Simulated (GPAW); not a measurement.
# YAs (honeycomb monolayer): G0W0 with GPAW, start to end

Aim: the G0W0 gap of YAs (honeycomb monolayer) on LDA, step by step.

Program: GPAW 26.7.0. Level of theory: LDA and many-body steps on it, plane waves. Results are calculated unless marked as measured.

This is a report of a sequence of runs, with most program output left out.

### 1. Starting point

The cell holds 2 atoms: 1 Y and 1 As. Cell: a = 4.895 Å, b = 4.895 Å, c = 11.400 Å, α = 90.0°, β = 90.0°, γ = 120.0°. Vacuum lies along c.

The start is a generated structure, not a measured one.

### 2. Relaxation

This step: GPAW 26.7.0; DFT, LDA, plane waves, PAW.

Gaps follow bond lengths, so the structure is brought to rest first.

Input file run.py:

```python
import json
import numpy as np
from gpaw.mpi import world
from ase import Atoms
from ase.constraints import FixSymmetry
from ase.filters import FrechetCellFilter
from ase.optimize import BFGS
from gpaw import GPAW, PW, FermiDirac

atoms = Atoms(['Y', 'As'],
    cell=[[4.8949266863, 0.0000000000, 0.0000000000],
      [-2.4474633432, 4.2391308600, 0.0000000000],
      [0.0000000000, 0.0000000000, 11.4000000000]],
    scaled_positions=[[0.3333333333, 0.6666666667, 0.4824561404],
      [0.6666666667, 0.3333333333, 0.5175438596]],
    pbc=(True, True, False))
atoms.set_constraint(FixSymmetry(atoms))
atoms.calc = GPAW(mode=PW(550),
    xc='LDA',
    kpts={'size': (6, 6, 1), 'gamma': True},
    occupations=FermiDirac(0.02),
    convergence={'density': 1e-5},
    txt='relax.txt')
steps = []
opt = BFGS(FrechetCellFilter(atoms, mask=[1, 1, 0, 0, 0, 1]), logfile='bfgs.log')
opt.attach(lambda: steps.append([atoms.get_potential_energy(), atoms.cell[:], atoms.positions.copy(), atoms.get_forces()]))
converged = opt.run(fmax=0.03, steps=50)
res = {'converged': bool(converged), 'steps': steps, 'cell': atoms.cell[:], 'frac': atoms.get_scaled_positions()}

if world.rank == 0:
    with open('result.json', 'w') as f:
        json.dump(res, f, default=lambda x: x.tolist())
```

On the command line:

```bash
mpirun -n 4 gpaw python run.py
```

Wall time 40 s (4 MPI ranks of Arm Neoverse V1, shared host); peak memory 1 GiB.

Step by step:

```csv
step,energy less that of the first step (eV),largest force (eV/Å)
1,0.0000,0.5401
2,-0.1685,0.4326
3,-0.3663,0.0923
4,-0.3840,0.0557
5,-0.3844,0.0369
6,-0.3844,0.0348
7,-0.3848,0.0224
8,-0.3854,0.0100
9,-0.3866,0.0001
10,-0.3878,0.0022
```

The atoms that moved most (Å):

```csv
atom,dx,dy,dz,length
Y1,0.000,0.000,0.130,0.130
As2,0.000,0.000,-0.130,0.130
```

The relaxed structure:

```
Y As
1.0
     4.60462    0.00000    0.00000
    -2.30231    3.98772    0.00000
     0.00000    0.00000   11.40000
Y As
1 1
Cartesian
  0.0000 2.6585 5.6303
  2.3023 1.3292 5.7700
```

### 3. Ground state

The ground-state density comes first.

Input file run.py:

```python
import json
import numpy as np
from gpaw.mpi import world
from ase import Atoms
from gpaw import GPAW, PW, FermiDirac

atoms = Atoms(['Y', 'As'],
    cell=[[4.6046168442, 0.0000000000, 0.0000000000],
      [-2.3023084221, 3.9877151618, 0.0000000000],
      [0.0000000000, 0.0000000000, 11.4000000000]],
    scaled_positions=[[0.3333333333, 0.6666666667, 0.4938902014],
      [0.6666666667, 0.3333333333, 0.5061398416]],
    pbc=(True, True, False))
calc = GPAW(mode=PW(450),
    xc='LDA',
    kpts={'size': (9, 9, 1), 'gamma': True},
    occupations=FermiDirac(0.001),
    nbands=-7,
    convergence={'density': 1e-6, 'bands': -3},
    maxiter=100,
    txt='gs.txt')
atoms.calc = calc
res = {'energy': atoms.get_potential_energy()}
kpts = calc.get_ibz_k_points()
res['kpts'] = kpts
res['eigenvalues'] = [calc.get_eigenvalues(kpt=k) for k in range(len(kpts))]
res['n_electrons'] = calc.get_number_of_electrons()
calc.write('gs.gpw')

if world.rank == 0:
    with open('result.json', 'w') as f:
        json.dump(res, f, default=lambda x: x.tolist())
```

On the command line:

```bash
mpirun -n 4 gpaw python run.py
```

Wall time 7.3 s (4 MPI ranks); peak memory 0.74 GiB; 29 s of CPU time.

Numbers from this step:

- total energy: -10.99 eV
- gap: 1.523 eV
- k of the valence top: 0.4444, 0, 0
- k of the conduction bottom: 0, 0, 0
- least direct gap: 1.869 eV

The gap is indirect, with the least direct gap 0.35 eV higher.

### 4. Empty states on the mesh, 6×6×1 mesh, 350 bands

The sums over transitions need many empty states on a uniform mesh; this step solves for them.

Input file run.py:

```python
import json
import numpy as np
from gpaw.mpi import world
from gpaw import GPAW

calc = GPAW('gs.gpw').fixed_density(kpts={'size': (6, 6, 1), 'gamma': True},
    parallel={'domain': 1, 'band': 1},
    txt='nscf.txt')
calc.diagonalize_full_hamiltonian(nbands=350)
calc.write('full.gpw', mode='all')
res = {}
kpts = calc.get_ibz_k_points()
res['kpts'] = kpts
res['eigenvalues'] = [calc.get_eigenvalues(kpt=k) for k in range(len(kpts))]
res['n_electrons'] = calc.get_number_of_electrons()

if world.rank == 0:
    with open('result.json', 'w') as f:
        json.dump(res, f, default=lambda x: x.tolist())
```

On the command line:

```bash
mpirun -n 4 gpaw python run.py
```

It took 2.8 min on 4 MPI ranks; peak memory 6.6 GiB; 11 min of CPU time.

This step gave:

- gap: 1.475 eV
- k of the valence top: 0.5, 0.5, 0
- k of the conduction bottom: 0, 0, 0
- least direct gap: 1.869 eV
- k points computed: 7
- lowest point of the top converged band, above the valence top: 78.6702 eV

On this mesh the gap is 1.475 eV.

### 5. Screening and self-energy, 6×6×1 mesh, 158 bands, screening to 48 eV

G0W0 replaces the xc potential by the self-energy, built once from these orbitals. Only a window of levels is corrected, while the sums run over the empty bands that the input names.

This step: G0W0 on LDA, plane waves, PAW.

Input file run.py:

```python
import json
import numpy as np
from gpaw.mpi import world
from gpaw.response.g0w0 import G0W0

gw = G0W0('full.gpw',
    filename='gw',
    kpts=[0, 6],
    bands=(6, 10),
    ecut=48,
    nbands=158,
    truncation='2D',
    integrate_gamma='sphere',
    q0_correction=True,
    frequencies={'type': 'nonlinear', 'domega0': 0.15, 'omega2': 15.0},
    eta=0.1,
    nblocksmax=True)
gw.calculate()
res = {mode: {k: v for k, v in r.items() if k != 'sigma_eskwn'}
       for mode, r in gw.all_results.items()}

if world.rank == 0:
    with open('result.json', 'w') as f:
        json.dump(res, f, default=lambda x: x.tolist())
```

On the command line:

```bash
mpirun -n 4 gpaw python run.py
```

Run time: 59 s. Hardware: 4 MPI ranks; peak memory 1.8 GiB; 3.9 min of CPU time.

Numbers from this step:

| Item | Value |
| --- | --- |
| G0W0 gap on the points computed | 2.775 eV |
| least direct G0W0 gap on the computed points | 3.589 eV |
| Z at the valence top | 0.7308 |
| Z at the conduction bottom | 0.7531 |
| starting gap on the mesh | 1.475 eV |
| k of the valence top | 0.5, 0.5, 0 |
| k of the conduction bottom | 0, 0, 0 |

The gap on the mesh goes from 1.47 eV to 2.77 eV, a correction of +1.30 eV. The start differs from the 1.52 eV found before because the two sample other k points.

Limits: finite bands, cutoff and mesh; no spin-orbit coupling. v1 is the top filled band, c1 the lowest empty one. The levels before and after the correction (eV, zero at the valence-band top of each column):

```csv
,conduction bottom,valence top
Kohn-Sham,1.47,0.00
G0W0,2.77,0.00
```

```csv
,level,energy (eV)
Kohn-Sham,Γ v2,-1.138
Kohn-Sham,Γ v1,-0.394
Kohn-Sham,Γ c1,1.474
Kohn-Sham,Γ c2,2.968
Kohn-Sham,(0.5 0.5 0) v2,-0.519
Kohn-Sham,(0.5 0.5 0) v1,0.000
Kohn-Sham,(0.5 0.5 0) c1,2.316
Kohn-Sham,(0.5 0.5 0) c2,2.498
G0W0,Γ v2,-1.141
G0W0,Γ v1,-0.815
G0W0,Γ c1,2.775
G0W0,Γ c2,4.783
G0W0,(0.5 0.5 0) v2,-0.727
G0W0,(0.5 0.5 0) v1,0.000
G0W0,(0.5 0.5 0) c1,3.805
G0W0,(0.5 0.5 0) c2,4.211
```

### 6. Where the time went

Times are wall times on 4 MPI ranks of Arm Neoverse V1, shared host, good to a factor of about two.

```csv
step,time,share,memory (GiB)
relaxation,40 s,14 %,1.0
ground state,7.3 s,3 %,0.74
empty states on the mesh,2.8 min,61 %,6.6
screening and self-energy,59 s,22 %,1.8
```

### 7. Results

| Quantity | Value |
| --- | --- |
| LDA gap | 1.52 eV, indirect |
| G0W0 gap on the mesh | 2.77 eV |
| GW settings | 6×6×1 mesh, 158 bands, screening to 48 eV, full frequency, Hilbert transform |
| known limits | not at the basis limit; no spin-orbit coupling |

In words: G0W0 moves the gap on the mesh from 1.47 eV to 2.77 eV (+1.30 eV), with Z of 0.73 and 0.75 at the edges. Only 2 of the mesh's irreducible points were corrected, so a valley elsewhere could overtake. The dearest step here is «empty states on the mesh». Bands and cutoff are finite, so the gap is not at the basis limit. The miss can reach some tenths of an eV and take either sign; the mesh is an error of its own. These stock PAW sets were not made for GW; the filled d or f shell of As lies in the frozen core, which bears on start and correction. In the G0W0 run levels were corrected at 2 k points alone, so a gap called «on the mesh» is the least over those, and an edge elsewhere would be missed. The many-body steps are scalar-relativistic: spin-orbit coupling is not in them.

[Paths, hosts, dates, memory and timing lines, banners, echoed tables and standing remarks are left out of the program output.]

[Logs are printed without paths, hosts, clocks, repeated set-up lines and the standing remarks that a program may print on its own settings, such as how far it seeks lower states.]

[Runs of the session that timed out or met a known fault of the program may be left out.]

[Hosts, paths, dates, database ids (printed as entryN), source tags and the programs' standing remarks are cut or masked in the printed files.]
